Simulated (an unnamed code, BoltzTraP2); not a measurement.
**TiO2 (invented, CdI2 type): band edges, effective masses and transport**

How do electrons and holes move in TiO2 (invented, CdI2 type)? Find the band edges, their curvature and the transport coefficients against doping.

Main program and level: unnamed code; DFT PBE+D4, scalar-relativistic, plane waves, PAW.

### Step 1. The starting structure

It takes space group P-3m1 (No. 164, trigonal). The conventional cell has a = 2.835 Å, b = 2.835 Å, c = 5.215 Å, α = 90.00°, β = 90.00°, γ = 120.00°. Nearest to Ti lie 6 O at 2.00 Å. Nearest to O lie 3 Ti at 2.00 Å. Farther neighbours and most contacts between anions are not listed.

### Step 2. A first look on a coarse mesh

A coarse mesh with broad smearing shows cheaply whether there is a gap and how far the cell is from rest. The later settings follow from it.

Input file input.yaml:

```yaml
crystal:
  lattice:
    - [2.835498, 0.0, 0.0]
    - [-1.417749, 2.455613, 0.0]
    - [0.0, 0.0, 5.21517]
  atoms:
    - { symbol: Ti, position: [0.0, 0.0, 0.0] }
    - { symbol: O, position: [0.333333, 0.666667, 0.221965] }
    - { symbol: O, position: [0.666667, 0.333333, 0.778035] }
kpoints:
  mp_grid: { grid: [9, 9, 4] }
hamiltonian:
  xc: pbe
  dispersion: d4
scf:
  occupations: { method: gaussian, width: 0.1 }
output:
  forces: true
  stress: true
  eigenvalues: true
```

Run with:

```console
dft run input.yaml --threads 2 --pin off --max-ram 5120MiB --backend cpu --events-out ev --progress --plain --runs-dir out
```

Numbers of over 12 decimals in the logs are rounded to 6 here.

The program printed:

```text
Warning: the atoms were moved onto the symmetric positions of the space group found under crystal.symmetry.tolerance 1.0e-5 (fractional; no operation is sought that the atoms, as they stand in a round, miss by more than twice it, and no atom is moved by as much as it), and the run uses the moved positions. Before a round's move an operation carried an atom to 2.84e-6 Å from where it should land, the largest such dist [...]
Engine: dft, x86_64-unknown-linux-gnu
Pseudopotentials: kind: paw
Pseudopotential: Ti, paw, valence charge 12, recommended cutoff 420 eV (normal), Ti.paw
Pseudopotential: O, paw, valence charge 6, recommended cutoff 420 eV (normal), O.paw
Functional definition: PBE
  parameter kappa = 0.804
  parameter beta = 0.066725
  exchange = pbe_x(kappa = kappa, mu = beta*pi^2/3)
  correlation = pbe_c(beta = beta)
Crystal: 3 atoms, lattice volume = 36.313 Å³
Basis set: ecut = 420 eV, 701 PW (Γ), exchange–correlation on 40×40×72 points (8 copies of the dense FFT grid, shifted against one another)
Bands: 16, of which v1, the nominal top of the filled ones, is band 12 counted from 1 (11 counted from 0)
Symmetry: 12 space group operations
Space group: P-3m1 (ITA 164), of the structure as read, at distance tolerance 3.3e-5 Å
k-points: 43 of 324
Non-local potential: Ti, projectors of the file, l = 0: 3, l = 1: 2, l = 2: 3, l = 3: 1
Non-local potential: O, projectors of the file, l = 0: 2, l = 1: 2, l = 2: 1
PAW form: soft (Blöchl's): semilocal exchange-correlation on the pseudo side does not see the compensation charge
PAW one-centre angular grid: Ti, 590 points (default); XC on 64 Gauss nodes
PAW one-centre angular grid: O, 110 points (default); XC on 64 Gauss nodes
Initial density: superposition of atomic densities (neutral atoms: chi_scale 0, normalization atom), corrected by the library's trained network
Initial wavefunctions: pseudopotential atomic-orbital guess
Functional: x = pbe(κ = 0.804, μ = 0.219515), c = pbe(β = 0.066725)
SCF iter   1: F=—  HF=-3638.159786 eV  |F-HF|=—  |Δ(HF+E_count)|=         —  Δρ=5.04e-3  dr2=7.84e-3  ethr=1.77e-3  ⟨swp⟩=5.9  Hψ=3569  notcnv=0
preconditioner: auto → none  [insulator: Δε(μ)=1.947 eV  Ē_g=9.800 eV  σ=0.100 eV  W_gap=1.00  n_scr=4 (ndim 8)  ℏωp=24.6 eV  f_vac=0.173  D(μ)=0.00/eV (n_scr^D=0)  ε∞_Penn≈7.3]
SCF iter   2: F=—  HF=-3638.164174 eV  |F-HF|=—  |Δ(HF+E_count)|=   4.39e-3  Δρ=8.40e-3  dr2=3.27e-2  ethr=3.27e-5  ⟨swp⟩=3.0  Hψ=1706  notcnv=0
SCF iter   3: F=—  HF=-3638.159378 eV  |F-HF|=—  |Δ(HF+E_count)|=   4.80e-3  Δρ=1.27e-3  dr2=3.06e-4  ethr=3.27e-5  ⟨swp⟩=2.4  Hψ=1265  notcnv=0
SCF iter   4: F=—  HF=-3638.159523 eV  |F-HF|=—  |Δ(HF+E_count)|=   1.45e-4  Δρ=1.84e-4  dr2=5.86e-6  ethr=1.27e-6  ⟨swp⟩=2.2  Hψ=948  notcnv=0
SCF iter   5: F=—  HF=-3638.159482 eV  |F-HF|=—  |Δ(HF+E_count)|=   4.12e-5  Δρ=4.90e-5  dr2=3.13e-7  ethr=2.44e-8  ⟨swp⟩=2.5  Hψ=1110  notcnv=0
SCF iter   6: F=-3638.159483 eV  HF=-3638.159483 eV  |F-HF|=1.95e-8  |Δ(HF+E_count)|=   9.07e-7  Δρ=1.04e-5  dr2=2.87e-8  ethr=4.17e-10  ⟨swp⟩=6.7  Hψ=3388  notcnv=0
SCF 1 converged in 6 iterations: F = -3638.159483 eV  dr2 = 2.87e-8
  greatest PAW one-centre occupation: 0.999 electrons in one spin orbital (limit 2), on the Ti atom at site 0 (counted from 0), in its partial waves of l = 0
SCF converged after 6 iterations
Free energy (F): -3638.159483 eV
Harris-Foulkes:  -3638.159483 eV  (|F-HF|=1.95e-8)
Internal energy: -3638.159483 eV  (E = F + TS)
E sigma→0 (E₀):  -3638.159483 eV
Fermi energy:    6.952364 eV
--- Per-component energies (eV) ---
  E_band       = -256.735103
  E_kinetic    = 621.178845
  E_local      = -2175.955560  (includes V_loc(G=0)·N_el)
  E_nonlocal   = 98.676720
  E_hartree    = 874.206419
  E_xc         = -246.019945
  E_vxc        = -311.523866  (∫ρ·V_xc dr)
  E_paw        = -1360.499038  (= ΣΔE_a)
  E_vpaw       = -237.534607  (= ΣTr[D̂ρ^β])
  E_aug_tail   = 0.004957  (compensation charges beyond the density's cutoff)
  E_ewald      = -1449.270581
  E_disp       = -0.481300  (pairwise vdW)
  E_smearing   = -0.000000  (= −TS)
  E_closure    = 0.000000  (closes the sum)
  Σ components = -3638.159483   (vs F -3638.159483, Δ=0.00e0)
--- Forces (eV/Å), atoms counted from 1 ---
  atom   1  Ti     0.00000000    -0.00000000     0.00000000
  atom   2  O     -0.00000000    -0.00000000    -2.69905052
  atom   3  O      0.00000000     0.00000000     2.69905052
  max |Σ_I F_I| component: 5.42e-31 eV/Å
--- Stress (GPa, compression-positive) ---
       10.449350      -0.000000      -0.000000
       -0.000000      10.449350      -0.000000
       -0.000000       0.000000     -28.784944
  P = ⅓ Tr σ = -2.6287 GPa (-26.287 kbar)
--- Band table (eV; the first three rows and the last of 43) ---
  k-point 0: bands = [... 8 lower, 3.2196, 5.5257, 5.9569, 5.9569, 8.6244, 8.6244, 9.4092, 11.9558]
  k-point 1: bands = [... 8 lower, 3.2246, 5.0564, 5.9443, 5.9443, 8.6226, 8.6226, 9.5620, 11.9711]
  k-point 2: bands = [... 8 lower, 3.2297, 4.5510, 5.9312, 5.9312, 8.6207, 8.6207, 9.6805, 11.9863]
  k-point 42: bands = [... 8 lower, 3.3395, 4.1236, 4.1236, 4.4736, 9.4852, 9.6574, 9.6574, 12.3564]
```

Run time: 1.4 s. Hardware: 2 threads of Intel Xeon 6975P-C (Granite Rapids), shared host; peak memory 0.35 GiB.

A gap read on the k-mesh alone can miss the band edges.

Numbers from this step:

| Quantity | Value |
| --- | --- |
| free energy | -3638.1595 eV |
| pressure | -2.629 GPa |
| energy per atom | -1212.7198 eV |
| volume per atom | 12.10 Å³ |
| VBM k | 0, 0, 0 |
| CBM k | 0, 0.4444, -0.5 |
| gap on the ground-state mesh | 1.996 eV |
| direct gap on the ground-state mesh | 2.667 eV |

Force by atom:

| atom | x (eV/Å) | y (eV/Å) | z (eV/Å) | size |
| --- | --- | --- | --- | --- |
| Ti1 | 0.00 | 0.00 | 0.00 | 0.00 |
| O2 | 0.00 | 0.00 | -2.70 | 2.70 |
| O3 | 0.00 | 0.00 | 2.70 | 2.70 |

The cell starts stretched (-2.6 GPa), and the mesh shows a gap of 2.00 eV.

### Step 3. Rough relaxation

The start is far from rest, so a rough relaxation on the coarse mesh comes first.

Changes to input.yaml since step 2:

```diff
@@ -20 +20,6 @@
   eigenvalues: true
+relax:
+  adjacent_minimum: "off"
+  f_tol: 0.05
+  max_steps: 80
+  cell: { stress_tol: 0.5 }
```

The program printed:

```text
[...]
Crystal: 3 atoms, lattice volume = 36.313 Å³
Basis set: ecut = 420 eV, 701 PW (Γ), exchange–correlation on 40×40×72 points (8 copies of the dense FFT grid, shifted against one another)
Bands: 16, of which v1, the nominal top of the filled ones, is band 12 counted from 1 (11 counted from 0)
Symmetry: 12 space group operations
[...]
k-points: 43 of 324
[...]
SCF iter   1: F=—  HF=-3638.159786 eV  |F-HF|=—  |Δ(HF+E_count)|=         —  Δρ=5.04e-3  dr2=7.84e-3  ethr=1.77e-3  ⟨swp⟩=5.9  Hψ=3569  notcnv=0
[...]
SCF iter   6: F=-3638.159483 eV  HF=-3638.159483 eV  |F-HF|=1.95e-8  |Δ(HF+E_count)|=   9.07e-7  Δρ=1.04e-5  dr2=2.87e-8  ethr=4.17e-10  ⟨swp⟩=6.7  Hψ=3387  notcnv=0
SCF 1 converged in 6 iterations: F = -3638.159483 eV  dr2 = 2.87e-8
[...]
relax step   1: F+E_penalty+E_count = -3638.15948288 eV  Δ(F+E_penalty+E_count) = +0.000e0 eV  max|allowed force component| = 2.699e0 eV/Å  Δτ_max = 0.0000 Å  P = -2.629 GPa  Ω = 36.313 Å³  (6 SCF iters, dr2 threshold 1.00e-7 eV, accepted)
Crystal: 3 atoms, lattice volume = 38.888 Å³
Basis set: ecut = 420 eV, 749 PW (Γ), exchange–correlation on 40×40×72 points (8 copies of the dense FFT grid, shifted against one another)
[...]
iter 1 solved again at ethr=1.23e-3 eV; its pass at ethr=3.10e-3 eV (dr2=2.95e-1 eV) is discarded
[...]
SCF iter   7: F=-3638.746210 eV  HF=-3638.746210 eV  |F-HF|=8.03e-9  |Δ(HF+E_count)|=   1.00e-7  Δρ=8.71e-6  dr2=9.75e-9  ethr=1.25e-9  ⟨swp⟩=4.1  Hψ=3416  notcnv=0
SCF 2 converged in 7 iterations: F = -3638.746210 eV  dr2 = 9.75e-9
relax step   2: F+E_penalty+E_count = -3638.74620972 eV  Δ(F+E_penalty+E_count) = -5.867e-1 eV  max|allowed force component| = 5.756e-1 eV/Å  Δτ_max = 0.1330 Å  P = -4.785 GPa  Ω = 38.888 Å³  energy of the carried Pulay correction = -1.006e-2 eV  (7 SCF iters, dr2 threshold 3.00e-7 eV, accepted)
Crystal: 3 atoms, lattice volume = 37.519 Å³
[...]
SCF iter   7: F=-3638.778881 eV  HF=-3638.778881 eV  |F-HF|=1.44e-8  |Δ(HF+E_count)|=   1.16e-7  Δρ=7.75e-6  dr2=1.78e-8  ethr=7.24e-10  ⟨swp⟩=2.8  Hψ=2747  notcnv=0
SCF 3 converged in 7 iterations: F = -3638.778881 eV  dr2 = 1.78e-8
relax step   3: F+E_penalty+E_count = -3638.77888082 eV  Δ(F+E_penalty+E_count) = -3.267e-2 eV  max|allowed force component| = 6.106e-2 eV/Å  Δτ_max = 0.0065 Å  P = -0.675 GPa  Ω = 37.519 Å³  energy of the carried Pulay correction = -4.799e-3 eV  (7 SCF iters, dr2 threshold 3.00e-7 eV, accepted)
[...]
relax step   4: F+E_penalty+E_count = -3638.79025498 eV  Δ(F+E_penalty+E_count) = -1.137e-2 eV  max|allowed force component| = 9.135e-2 eV/Å  Δτ_max = 0.0304 Å  P = +0.770 GPa  Ω = 36.109 Å³  energy of the carried Pulay correction = +8.243e-4 eV  (6 SCF iters, dr2 threshold 3.00e-7 eV, accepted)
[...]
relax step   5: F+E_penalty+E_count = -3638.79184483 eV  Δ(F+E_penalty+E_count) = -1.590e-3 eV  max|allowed force component| = 6.649e-3 eV/Å  Δτ_max = 0.0112 Å  P = +0.018 GPa  Ω = 35.898 Å³  energy of the carried Pulay correction = +1.688e-3 eV  (5 SCF iters, dr2 threshold 3.00e-7 eV, accepted)
[...]
relax step   6: F+E_penalty+E_count = -3638.80246172 eV  Δ(F+E_penalty+E_count) = -1.062e-2 eV  max|allowed force component| = 8.277e-3 eV/Å  Δτ_max = 0.0000 Å  P = +0.459 GPa  Ω = 35.898 Å³  stress off target by 8.38e-1 GPa  SCF on the basis re-selected at this cell (its energy is not comparable with the rows above)  (6 SCF iters)
[...]
relax step   7: F+E_penalty+E_count = -3638.80447867 eV  Δ(F+E_penalty+E_count) = -2.017e-3 eV  max|allowed force component| = 1.797e-3 eV/Å  Δτ_max = 0.0099 Å  P = +0.114 GPa  Ω = 35.601 Å³  energy of the carried Pulay correction = +1.304e-3 eV  (5 SCF iters, dr2 threshold 3.00e-7 eV, accepted)
[...]
SCF iter   4: F=-3638.803336 eV  HF=-3638.803336 eV  |F-HF|=9.19e-9  |Δ(HF+E_count)|=   5.49e-8  Δρ=6.33e-6  dr2=2.43e-9  ethr=1.25e-11  ⟨swp⟩=4.9  Hψ=3411  notcnv=0
SCF 8 converged in 4 iterations: F = -3638.803336 eV  dr2 = 2.43e-9
relax step   8: F+E_penalty+E_count = -3638.80333603 eV  Δ(F+E_penalty+E_count) = +1.143e-3 eV  max|allowed force component| = 1.961e-3 eV/Å  Δτ_max = 0.0000 Å  P = +0.055 GPa  Ω = 35.601 Å³  stress off target by 9.40e-2 GPa  SCF on the basis re-selected at this cell (its energy is not comparable with the rows above)  (4 SCF iters)
basis re-selected at this cell: Δ(F+E_penalty+E_count) = +1.143e-3 eV, ΔP = -0.059 GPa vs the last step (what re-selecting the basis moved, of the pressure what is left beyond the Pulay correction that the steps carried, after the strain that the cell walked since its last selection, with what the two solves' SCF thresholds leave and, on support functions, any second-order correction that the steps lacked; it is no m [...]
SCF converged after 4 iterations
Free energy (F): -3638.803336 eV
[...]
Internal energy: -3638.803336 eV  (E = F + TS)
E sigma→0 (E₀):  -3638.803336 eV
Fermi energy:    7.850594 eV
[...]
--- Forces (eV/Å), atoms counted from 1 ---
  atom   1  Ti    -0.00000000     0.00000000     0.00000000
  atom   2  O     -0.00000000    -0.00000000     0.00196100
  atom   3  O      0.00000000     0.00000000    -0.00196100
  max |Σ_I F_I| component: 9.25e-18 eV/Å
--- Stress (GPa, compression-positive) ---
        0.093997       0.000000       0.000000
        0.000000       0.093997       0.000000
        0.000000       0.000000      -0.022880
  P = ⅓ Tr σ = 0.0550 GPa (0.550 kbar)
--- Band table (eV; the first three rows and the last of 43) ---
  k-point 0: bands = [... 8 lower, 2.7151, 6.2251, 6.2251, 6.3960, 9.1382, 9.1382, 10.8311, 13.3310]
  k-point 1: bands = [... 8 lower, 2.7256, 5.8125, 6.1989, 6.1989, 9.1299, 9.1299, 10.8659, 13.3655]
  k-point 2: bands = [... 8 lower, 3.1246, 5.1080, 6.1720, 6.1720, 9.1215, 9.1215, 10.8892, 13.3998]
  k-point 42: bands = [... 8 lower, 3.7117, 5.0330, 5.0330, 5.1382, 9.4160, 10.4113, 10.4113, 12.8674]
--- Relaxed structure (6 steps of the walk, 6 accepted, 2 SCFs on fresh bases) ---
  F+E_penalty+E_count = -3638.80333603 eV   max|allowed force component| = 1.961e-3 eV/Å   (the final SCF, on the basis selected at the relaxed cell)
  cell:  # Å, volume = 35.6011 Å³
    - [2.976443, 0, -2.2007021595687378e-17]
    - [-1.488222, 2.577676, 5.501755398921847e-18]
    - [-4.0476264075924164e-17, -1.1684490980012594e-17, 4.640203]
  atoms:
    - { symbol: Ti, position: [0, 0, 0] }
    - { symbol: O, position: [0.333333, 0.666667, 0.207591] }
    - { symbol: O, position: [0.666667, 0.333333, 0.792409] }
```

The job ended after 5 s (2 threads; peak memory 0.37 GiB).

Relaxation path:

| step | energy less that of the first step (eV) | largest force component (eV/Å) | pressure (GPa) | volume (Å³) |
| --- | --- | --- | --- | --- |
| 1 | 0.0000 | 2.6991 | -2.63 | 36.31 |
| 2 | -0.5867 | 0.5756 | -4.79 | 38.89 |
| 3 | -0.6194 | 0.0611 | -0.67 | 37.52 |
| 4 | -0.6308 | 0.0913 | 0.77 | 36.11 |
| 5 | -0.6324 | 0.0066 | 0.02 | 35.90 |
| 6* | -0.6430 | 0.0083 | 0.46 | 35.90 |
| 7 | -0.6450 | 0.0018 | 0.11 | 35.60 |
| 8* | -0.6439 | 0.0020 | 0.06 | 35.60 |

Relaxation steps marked * repeat the geometry before them on a plane-wave basis chosen anew for their cell, so energy and pressure can jump there.

The run keeps the 12 symmetry operations that it works with, so distortions that break them were not tested.

| conventional cell, symmetrised | before | after | change |
| --- | --- | --- | --- |
| a (Å) | 2.835 | 2.976 | +5.0 % |
| b (Å) | 2.835 | 2.976 | +5.0 % |
| c (Å) | 5.215 | 4.640 | -11.0 % |
| volume (Å³/atom) | 12.10 | 11.87 | -2.0 % |

The atoms that moved most (Å, as changes of fractional coordinates times the final cell):

| atom | dx | dy | dz | length |
| --- | --- | --- | --- | --- |
| O3 | 0.000 | 0.000 | 0.067 | 0.067 |
| O2 | 0.000 | 0.000 | -0.067 | 0.067 |

The relaxed structure:

```cif
data_structure
_symmetry_space_group_name_H-M 'P 1'
_symmetry_Int_Tables_number 1
_cell_length_a 2.9764
_cell_length_b 2.9764
_cell_length_c 4.6402
_cell_angle_alpha 90.000
_cell_angle_beta 90.000
_cell_angle_gamma 120.000
_cell_volume 35.60
loop_
_atom_site_label
_atom_site_type_symbol
_atom_site_fract_x
_atom_site_fract_y
_atom_site_fract_z
_atom_site_occupancy
Ti1 Ti 0.00000 0.00000 0.00000 1
O2 O 0.33333 0.66667 0.20759 1
O3 O 0.66667 0.33333 0.79241 1
```

Numbers from this step:

- free energy: -3638.8033 eV
- pressure: 0.05504 GPa
- energy per atom: -1212.9344 eV
- volume per atom: 11.87 Å³
- VBM k: 0.1111, 0.1111, 0
- CBM k: 0, 0, -0.5
- gap on the ground-state mesh: 2.545 eV
- direct gap on the ground-state mesh: 2.742 eV

The relaxation ends with a largest force component of 0.0020 eV/Å and a pressure of 0.06 GPa.

(Part 1 of 4 ends here.)

[Launcher and loader lines and one remark on files are left out of these logs.]

[Logs are printed without paths, hosts, clocks, repeated set-up lines and the standing remarks that a program may print on its own settings, such as how far it seeks lower states.]

[Hosts, paths, dates, database ids (printed as entryN), source tags and the programs' standing remarks are cut or masked in the printed files.]
